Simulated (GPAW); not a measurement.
**Work function of 1T-IrO2 monolayer at several levels**

Wanted: work functions and dipole of 1T-IrO2 monolayer, with the cost of each level.

Main program and level: GPAW 26.7.0; GPAW, PAW setups; layer in a repeated cell with vacuum, relaxation of atoms and in-plane cell, in the first sound run; inputs show where later runs differ.

## (1) Starting point

The cell holds 3 atoms: 2 O and 1 Ir. Its edges and angles: a = 2.810 Å, b = 2.810 Å, c = 18.161 Å, α = 90.0°, β = 90.0°, γ = 120.0°. Vacuum lies along c.

Coordinates:

```cif
data_structure
_symmetry_space_group_name_H-M 'P 1'
_symmetry_Int_Tables_number 1
_cell_length_a 2.8096
_cell_length_b 2.8096
_cell_length_c 18.1608
_cell_angle_alpha 90.000
_cell_angle_beta 90.000
_cell_angle_gamma 120.000
_cell_volume 124.15
loop_
_atom_site_label
_atom_site_type_symbol
_atom_site_fract_x
_atom_site_fract_y
_atom_site_fract_z
_atom_site_occupancy
O1 O 0.66667 0.33333 0.44051 1
Ir2 Ir 0.00000 0.00000 0.50000 1
O3 O 0.33333 0.66667 0.55949 1
```

## (2) Relaxation

The atoms are relaxed first, since the surface dipole, and with it the work function, follows the positions of the outer layers.

File run.py:

```python
import json
import numpy as np
from ase import Atoms
from ase.filters import FrechetCellFilter
from ase.optimize import BFGS
from gpaw import GPAW, PW

slab = Atoms(
    ['O', 'Ir', 'O'],
    positions=[
        [1.40480, 0.81106, 8.00000],
        [0.00000, 0.00000, 9.08042],
        [-0.00000, 1.62213, 10.16084]],
    cell=[[2.80961, 0.0, 0.0], [-1.4048, 2.43319, 0.0], [0.0, 0.0, 18.1608]],
    pbc=[True, True, True])

slab.calc = GPAW(mode=PW(600), xc='PBE', kpts={'size': (12, 12, 1), 'gamma': True},
                 occupations={'name': 'fermi-dirac', 'width': 0.05}, nbands='160%',
                 convergence={'density': 1e-05}, maxiter=200,
                 symmetry={'tolerance': 1e-3}, txt='slab.txt')
result = {}
# The in-plane cell is free; stress needs a cell that repeats along all three vectors
path = []
opt = BFGS(FrechetCellFilter(slab, mask=[1, 1, 0, 0, 0, 1]), maxstep=0.2)
opt.attach(lambda: path.append((slab.get_potential_energy(), slab.positions.tolist(), slab.get_forces().tolist())))
result['relaxed'] = bool(opt.run(fmax=0.02, steps=45))
result['path'] = path
result['cell'] = slab.cell.tolist()
print('in-plane lattice', slab.cell.cellpar().round(4)[[0, 1, 5]])
energy = slab.get_potential_energy()
fermi = slab.calc.get_fermi_level()
v = slab.calc.get_electrostatic_potential().mean((0, 1)) - fermi
n = slab.calc.get_pseudo_density().mean((0, 1))
L = slab.cell[2, 2]
z = np.arange(len(v)) * L / len(v)
low, high = slab.positions[:, 2].min(), slab.positions[:, 2].max()
below, above = np.interp([low - 5.8, high + 5.8], z, v)
slopes = [np.interp(x, z, np.gradient(v, z)) for x in (low - 5.8, high + 5.8)]
eps = np.array([[slab.calc.get_eigenvalues(k, s) for k in range(len(slab.calc.get_ibz_k_points()))]
                for s in range(slab.calc.get_number_of_spins())]) - fermi
top, bottom = eps[eps < 0].max(), eps[eps > 0].min()
dipole = slab.get_dipole_moment()[2]
print(f'energy {energy:.4f} eV, Fermi level {fermi:.4f} eV, dipole {dipole:.5f} e A')
print(f'potential 5.8 A off the faces, from the Fermi level: lower {below:.4f} eV, upper {above:.4f} eV')
print(f'slope of the potential there: lower {slopes[0]:.5f}, upper {slopes[1]:.5f} eV/A')
print(f'nearest levels on the mesh: {top:.4f} and {bottom:.4f} eV')
print('magnetic moment', round(slab.get_magnetic_moment(), 3))
result.update(energy=energy, fermi=fermi, dipole=dipole, below=below, above=above, slopes=slopes, edges=[top, bottom],
              z=z.tolist(), v=v.tolist(), n=n.tolist(), positions=slab.positions.tolist(),
              forces=slab.get_forces(apply_constraint=False).tolist(), moments=slab.get_magnetic_moments().tolist())
json.dump(result, open('result.json', 'w'))
```

On the command line:

```console
$ OMP_NUM_THREADS=1 OPENBLAS_NUM_THREADS=1 python run.py
```

Log:

```text
Step          Energy          fmax
BFGS:    0      -20.108442        3.610970
BFGS:    1      -20.537099        2.022631
BFGS:    2      -20.753950        0.657398
BFGS:    3      -20.798754        0.752771
BFGS:    4      -20.928564        1.509923
BFGS:    5      -21.040985        2.159700
BFGS:    6      -21.126830        1.586175
BFGS:    7      -21.192205        1.303986
BFGS:    8      -21.322147        0.515887
BFGS:    9      -21.339944        0.020143
BFGS:   10      -21.338386        0.003263
in-plane lattice [  3.1076   3.1076 120.    ]
energy -21.3249 eV, Fermi level -3.2443 eV, dipole 0.00041 e A
potential 5.8 A off the faces, from the Fermi level: lower 6.3337 eV, upper 6.3316 eV
slope of the potential there: lower -0.00007, upper 0.00095 eV/A
nearest levels on the mesh: -0.0165 and 0.1143 eV
magnetic moment 0.0
```

Elapsed: 6 min, on 1 thread of Arm Neoverse V2, shared host; peak memory 0.37 GiB.

This run has no spin polarisation, although Ir can carry a moment.

Numbers from this step:

* dipole along the normal: 4.14e-4 e·Å
* levels nearest the Fermi level on the mesh: -0.01651, 0.1143 eV from the Fermi level

Electrostatic potential energy of an electron (without an applied field's), less the Fermi level, planar mean against z:

| z (Å) | electrostatic potential energy of an electron (without an applied field's), less the Fermi level, planar mean (eV) |
| --- | --- |
| 0.0 | 6.33 |
| 0.5 | 6.33 |
| 1.0 | 6.33 |
| 1.5 | 6.33 |
| 2.0 | 6.33 |
| 2.5 | 6.33 |
| 3.0 | 6.33 |
| 3.5 | 6.33 |
| 4.0 | 6.33 |
| 4.5 | 6.33 |
| 5.0 | 6.33 |
| 5.5 | 6.33 |
| 6.0 | 6.32 |
| 6.5 | 6.27 |
| 7.0 | 5.97 |
| 7.5 | 3.95 |
| 8.0 | -7.64 |
| 8.5 | -13.4 |
| 9.0 | -23.5 |
| 9.5 | -16.2 |
| 10.0 | -12.0 |
| 10.5 | 1.90 |
| 11.0 | 5.67 |
| 11.5 | 6.22 |
| 12.0 | 6.31 |
| 12.5 | 6.32 |
| 13.0 | 6.33 |
| 13.5 | 6.33 |
| 14.0 | 6.33 |
| 14.5 | 6.33 |
| 15.0 | 6.33 |
| 15.5 | 6.33 |
| 16.0 | 6.33 |
| 16.5 | 6.33 |
| 17.0 | 6.33 |
| 17.5 | 6.33 |
| 18.0 | 6.33 |

Pseudo valence density, planar mean against z:

z (Å), pseudo valence density, planar mean (e/Å³) and a bar:
```
        5       0.00 
        6       0.00 
        7       0.03 
        8       0.84 ##############
        9       1.77 ##############################
       10       1.00 #################
       11       0.05 #
       12       0.00 
       13       0.00
```

The relaxation lowered the energy of the cell by 1.24 eV (energies extrapolated to zero smearing; the optimiser's log prints free energies). The largest force left on a free atom is 0.0022 eV/Å.

## (3) Plane waves, PBE

The work function is the vacuum plateau of the electrostatic potential less the Fermi level; a dipole layer lets the two faces have plateaus of their own.

This step: GPAW, PAW setups; slab in vacuum (GPAW 26.7.0).

The cell differs from the one that the last finished run ended in (c 18.161 → 17.838 Å).

run.py: that of step 2 with these lines changed.

```diff
@@ -3,4 +3,2 @@
 from ase import Atoms
-from ase.filters import FrechetCellFilter
-from ase.optimize import BFGS
 from gpaw import GPAW, PW
@@ -10,21 +8,14 @@
     positions=[
-        [1.40480, 0.81106, 8.00000],
-        [0.00000, 0.00000, 9.08042],
-        [-0.00000, 1.62213, 10.16084]],
-    cell=[[2.80961, 0.0, 0.0], [-1.4048, 2.43319, 0.0], [0.0, 0.0, 18.1608]],
-    pbc=[True, True, True])
+        [1.55379, 0.89708, 8.00000],
+        [-0.00000, -0.00000, 8.91888],
+        [-0.00000, 1.79417, 9.83775]],
+    cell=[[3.10759, -0.0, 0.0], [-1.55379, 2.69125, 0.0], [0.0, 0.0, 17.8378]],
+    pbc=[True, True, False])
 
-slab.calc = GPAW(mode=PW(600), xc='PBE', kpts={'size': (12, 12, 1), 'gamma': True},
+slab.calc = GPAW(mode=PW(500), xc='PBE', kpts={'size': (12, 12, 1), 'gamma': True},
                  occupations={'name': 'fermi-dirac', 'width': 0.05}, nbands='160%',
                  convergence={'density': 1e-05}, maxiter=200,
+                 poissonsolver={'dipolelayer': 'xy'},
                  symmetry={'tolerance': 1e-3}, txt='slab.txt')
 result = {}
-# The in-plane cell is free; stress needs a cell that repeats along all three vectors
-path = []
-opt = BFGS(FrechetCellFilter(slab, mask=[1, 1, 0, 0, 0, 1]), maxstep=0.2)
-opt.attach(lambda: path.append((slab.get_potential_energy(), slab.positions.tolist(), slab.get_forces().tolist())))
-result['relaxed'] = bool(opt.run(fmax=0.02, steps=45))
-result['path'] = path
-result['cell'] = slab.cell.tolist()
-print('in-plane lattice', slab.cell.cellpar().round(4)[[0, 1, 5]])
 energy = slab.get_potential_energy()
```

Log:

```text
energy -20.6455 eV, Fermi level -3.1812 eV, dipole -0.00039 e A
potential 5.8 A off the faces, from the Fermi level: lower 6.3229 eV, upper 6.3322 eV
slope of the potential there: lower -0.00094, upper 0.00094 eV/A
nearest levels on the mesh: -0.0168 and 0.1152 eV
magnetic moment 0.0
```

It took 31 s on 1 thread; peak memory 0.23 GiB.

Numbers from this step:

| Quantity | Value |
| --- | --- |
| dipole along the normal | -3.88e-4 e·Å |
| levels nearest the Fermi level on the mesh | -0.01684, 0.1152 eV from the Fermi level |
| upper work function | 6.332 eV |
| lower work function | 6.323 eV |

Table of electrostatic potential energy of an electron (without an applied field's), less the Fermi level, planar mean by z:

| z (Å) | electrostatic potential energy of an electron (without an applied field's), less the Fermi level, planar mean (eV) |
| --- | --- |
| 0 | 6.33 |
| 1 | 6.32 |
| 2 | 6.32 |
| 3 | 6.32 |
| 4 | 6.32 |
| 5 | 6.32 |
| 6 | 6.30 |
| 7 | 5.65 |
| 8 | -12.1 |
| 9 | -23.5 |
| 10 | -7.63 |
| 11 | 5.96 |
| 12 | 6.32 |
| 13 | 6.33 |
| 14 | 6.33 |
| 15 | 6.33 |
| 16 | 6.33 |
| 17 | 6.33 |

Pseudo valence density, planar mean against z:

| z (Å) | pseudo valence density, planar mean (e/Å³) |
| --- | --- |
| 5 | 4.1e-5 |
| 6 | 0.00131 |
| 7 | 0.0547 |
| 8 | 1.01 |
| 9 | 1.73 |
| 10 | 0.842 |
| 11 | 0.0284 |
| 12 | 7.3e-4 |
| 13 | 2.3e-5 |

The potential is flat to 9.4e-4 eV/Å where it is read, so the vacuum is wide enough.

## (4) Self-consistent run: xc = "LDA"

The same geometry under LDA, to see how far the functional moves the levels against the vacuum.

run.py: that of step 3 with these lines changed.

```diff
@@ -14,3 +14,3 @@
 
-slab.calc = GPAW(mode=PW(500), xc='PBE', kpts={'size': (12, 12, 1), 'gamma': True},
+slab.calc = GPAW(mode=PW(500), xc='LDA', kpts={'size': (12, 12, 1), 'gamma': True},
                  occupations={'name': 'fermi-dirac', 'width': 0.05}, nbands='160%',
```

Log:

```text
energy -23.6523 eV, Fermi level -3.5193 eV, dipole -0.00039 e A
potential 5.8 A off the faces, from the Fermi level: lower 6.6684 eV, upper 6.6776 eV
slope of the potential there: lower -0.00095, upper 0.00095 eV/A
nearest levels on the mesh: -0.0113 and 0.1203 eV
magnetic moment 0.0
```

The job ended after 29 s (1 thread; peak memory 0.22 GiB).

This step gave:

```yaml
levels_nearest_the_fermi_level_on_the_mesh: -0.01133, 0.1203 eV from the Fermi level
upper_work_function: 6.678 eV
lower_work_function: 6.668 eV
```

The electrostatic potential energy of an electron (without an applied field's), less the Fermi level, planar mean by z:

| z (Å) | electrostatic potential energy of an electron (without an applied field's), less the Fermi level, planar mean (eV) |
| --- | --- |
| 0.0 | 6.67 |
| 0.5 | 6.67 |
| 1.0 | 6.67 |
| 1.5 | 6.67 |
| 2.0 | 6.67 |
| 2.5 | 6.67 |
| 3.0 | 6.67 |
| 3.5 | 6.67 |
| 4.0 | 6.67 |
| 4.5 | 6.67 |
| 5.0 | 6.67 |
| 5.5 | 6.66 |
| 6.0 | 6.65 |
| 6.5 | 6.56 |
| 7.0 | 6.00 |
| 7.5 | 2.19 |
| 8.0 | -11.8 |
| 8.5 | -15.9 |
| 9.0 | -23.2 |
| 9.5 | -13.1 |
| 10.0 | -7.34 |
| 10.5 | 4.29 |
| 11.0 | 6.31 |
| 11.5 | 6.62 |
| 12.0 | 6.66 |
| 12.5 | 6.67 |
| 13.0 | 6.67 |
| 13.5 | 6.68 |
| 14.0 | 6.68 |
| 14.5 | 6.68 |
| 15.0 | 6.68 |
| 15.5 | 6.68 |
| 16.0 | 6.68 |
| 16.5 | 6.68 |
| 17.0 | 6.68 |
| 17.5 | 6.68 |

Table of pseudo valence density, planar mean by z:

| z (Å) | pseudo valence density, planar mean (e/Å³) |
| --- | --- |
| 5.0 | 3.7e-5 |
| 5.5 | 2.1e-4 |
| 6.0 | 0.00127 |
| 6.5 | 0.00780 |
| 7.0 | 0.0555 |
| 7.5 | 0.364 |
| 8.0 | 1.01 |
| 8.5 | 1.18 |
| 9.0 | 1.73 |
| 9.5 | 1.04 |
| 10.0 | 0.840 |
| 10.5 | 0.204 |
| 11.0 | 0.0289 |
| 11.5 | 0.00427 |
| 12.0 | 6.9e-4 |
| 12.5 | 1.1e-4 |

Force by atom:

| atom | x (eV/Å) | y (eV/Å) | z (eV/Å) | size |
| --- | --- | --- | --- | --- |
| O1 | 0.00 | 0.00 | 1.06 | 1.06 |
| Ir2 | 0.00 | 0.00 | 0.00 | 0.00 |
| O3 | 0.00 | 0.00 | -1.06 | 1.06 |

The upper face's work function is 6.678 eV, against 6.332 eV in the first plane-wave PBE run at this geometry.

## (5) Self-consistent run: xc = "vdW-DF2"

The same geometry under vdW-DF2, to see how far the functional moves the levels against the vacuum (the van der Waals functionals take revPBE setups).

run.py: that of step 4 with these lines changed.

```diff
@@ -14,3 +14,3 @@
 
-slab.calc = GPAW(mode=PW(500), xc='LDA', kpts={'size': (12, 12, 1), 'gamma': True},
+slab.calc = GPAW(mode=PW(500), xc='vdW-DF2', kpts={'size': (12, 12, 1), 'gamma': True},
                  occupations={'name': 'fermi-dirac', 'width': 0.05}, nbands='160%',
```

Log:

```text
energy -197.9003 eV, Fermi level -3.5741 eV, dipole -0.00039 e A
potential 5.8 A off the faces, from the Fermi level: lower 6.8034 eV, upper 6.8126 eV
slope of the potential there: lower -0.00095, upper 0.00095 eV/A
nearest levels on the mesh: -0.0061 and 0.1013 eV
magnetic moment 0.0
```

Run time: 84 s. Hardware: 1 thread; peak memory 0.38 GiB.

Numbers from this step:

| Quantity | Value |
| --- | --- |
| dipole along the normal | -3.86e-4 e·Å |
| levels nearest the Fermi level on the mesh | -0.006138, 0.1013 eV from the Fermi level |
| upper work function | 6.813 eV |
| lower work function | 6.803 eV |

The upper face's work function is 6.813 eV, against 6.332 eV in the first plane-wave PBE run at this geometry.

## (6) Self-consistent run: xc = "revPBE"

The same geometry under revPBE, to see how far the functional moves the levels against the vacuum.

run.py: that of step 5 with these lines changed.

```diff
@@ -14,3 +14,3 @@
 
-slab.calc = GPAW(mode=PW(500), xc='vdW-DF2', kpts={'size': (12, 12, 1), 'gamma': True},
+slab.calc = GPAW(mode=PW(500), xc='revPBE', kpts={'size': (12, 12, 1), 'gamma': True},
                  occupations={'name': 'fermi-dirac', 'width': 0.05}, nbands='160%',
```

Log:

```text
energy -19.5270 eV, Fermi level -3.0677 eV, dipole -0.00039 e A
potential 5.8 A off the faces, from the Fermi level: lower 6.1991 eV, upper 6.2083 eV
slope of the potential there: lower -0.00094, upper 0.00094 eV/A
nearest levels on the mesh: -0.0151 and 0.1146 eV
magnetic moment 0.0
```

It took 32 s on 1 thread; peak memory 0.23 GiB.

Numbers from this step:

| Item | Value |
| --- | --- |
| dipole along the normal | -3.88e-4 e·Å |
| levels nearest the Fermi level on the mesh | -0.01507, 0.1146 eV from the Fermi level |
| upper work function | 6.208 eV |
| lower work function | 6.199 eV |

Table of electrostatic potential energy of an electron (without an applied field's), less the Fermi level, planar mean by z:

z (Å), electrostatic potential energy of an electron (without an applied field's), less the Fermi level, planar mean (eV) and a bar from the least value:
```
      0.0        6.2 ##############################
      0.5        6.2 ##############################
      1.0        6.2 ##############################
      1.5        6.2 ##############################
      2.0        6.2 ##############################
      2.5        6.2 ##############################
      3.0        6.2 ##############################
      3.5        6.2 ##############################
      4.0        6.2 ##############################
      4.5        6.2 ##############################
      5.0        6.2 ##############################
      5.5        6.2 ##############################
      6.0        6.2 ##############################
      6.5        6.1 ##############################
      7.0        5.5 #############################
      7.5        1.8 ##########################
      8.0      -12.2 ###########
      8.5      -16.3 #######
      9.0      -23.5 
      9.5      -13.5 ##########
     10.0       -7.7 ################
     10.5        3.9 ############################
     11.0        5.8 ##############################
     11.5        6.1 ##############################
     12.0        6.2 ##############################
     12.5        6.2 ##############################
     13.0        6.2 ##############################
     13.5        6.2 ##############################
     14.0        6.2 ##############################
     14.5        6.2 ##############################
     15.0        6.2 ##############################
     15.5        6.2 ##############################
     16.0        6.2 ##############################
     16.5        6.2 ##############################
     17.0        6.2 ##############################
     17.5        6.2 ##############################
```

The upper face's work function is 6.208 eV, against 6.332 eV in the first plane-wave PBE run at this geometry.

## (7) Self-consistent run: xc = "RPBE"

The same geometry under RPBE, to see how far the functional moves the levels against the vacuum.

run.py: that of step 6 with these lines changed.

```diff
@@ -14,3 +14,3 @@
 
-slab.calc = GPAW(mode=PW(500), xc='revPBE', kpts={'size': (12, 12, 1), 'gamma': True},
+slab.calc = GPAW(mode=PW(500), xc='RPBE', kpts={'size': (12, 12, 1), 'gamma': True},
                  occupations={'name': 'fermi-dirac', 'width': 0.05}, nbands='160%',
```

Log:

```text
energy -19.3341 eV, Fermi level -3.0578 eV, dipole -0.00039 e A
potential 5.8 A off the faces, from the Fermi level: lower 6.1931 eV, upper 6.2024 eV
slope of the potential there: lower -0.00093, upper 0.00093 eV/A
nearest levels on the mesh: -0.0151 and 0.1144 eV
magnetic moment 0.0
```

Wall time 32 s (1 thread); peak memory 0.23 GiB.

This step gave:

```yaml
levels_nearest_the_fermi_level_on_the_mesh: -0.01512, 0.1144 eV from the Fermi level
upper_work_function: 6.202 eV
lower_work_function: 6.193 eV
```

Electrostatic potential energy of an electron (without an applied field's), less the Fermi level, planar mean against z:

z (Å), electrostatic potential energy of an electron (without an applied field's), less the Fermi level, planar mean (eV) and a bar from the least value:
```
        0        6.2 ##############################
        1        6.2 ##############################
        2        6.2 ##############################
        3        6.2 ##############################
        4        6.2 ##############################
        5        6.2 ##############################
        6        6.2 ##############################
        7        5.5 #############################
        8      -12.2 ###########
        9      -23.6 
       10       -7.7 ################
       11        5.8 ##############################
       12        6.2 ##############################
       13        6.2 ##############################
       14        6.2 ##############################
       15        6.2 ##############################
       16        6.2 ##############################
       17        6.2 ##############################
```

The upper face's work function is 6.202 eV, against 6.332 eV in the first plane-wave PBE run at this geometry.

## (8) OptPBE vdW: xc = "optPBE-vdW"

The same geometry under optPBE-vdW, to see how far the functional moves the levels against the vacuum (the van der Waals functionals take revPBE setups).

run.py: that of step 7 with these lines changed.

```diff
@@ -14,3 +14,3 @@
 
-slab.calc = GPAW(mode=PW(500), xc='RPBE', kpts={'size': (12, 12, 1), 'gamma': True},
+slab.calc = GPAW(mode=PW(500), xc='optPBE-vdW', kpts={'size': (12, 12, 1), 'gamma': True},
                  occupations={'name': 'fermi-dirac', 'width': 0.05}, nbands='160%',
```

Log:

```text
energy -41.4740 eV, Fermi level -3.4164 eV, dipole -0.00039 e A
potential 5.8 A off the faces, from the Fermi level: lower 6.5878 eV, upper 6.5970 eV
slope of the potential there: lower -0.00096, upper 0.00096 eV/A
nearest levels on the mesh: -0.0185 and 0.1093 eV
magnetic moment 0.0
```

Run time: 39 s. Hardware: 1 thread; peak memory 0.39 GiB.

This step gave:

* dipole along the normal: -3.87e-4 e·Å
* levels nearest the Fermi level on the mesh: -0.01846, 0.1093 eV from the Fermi level
* upper work function: 6.597 eV
* lower work function: 6.588 eV

The upper face's work function is 6.597 eV, against 6.332 eV in the first plane-wave PBE run at this geometry.

(Part 1 of 2 ends here.)

[Logs are printed without paths, hosts, clocks, repeated set-up lines and the standing remarks that a program may print on its own settings, such as how far it seeks lower states.]

[Hosts, paths, dates, database ids (printed as entryN), source tags and the programs' standing remarks are cut or masked in the printed files.]
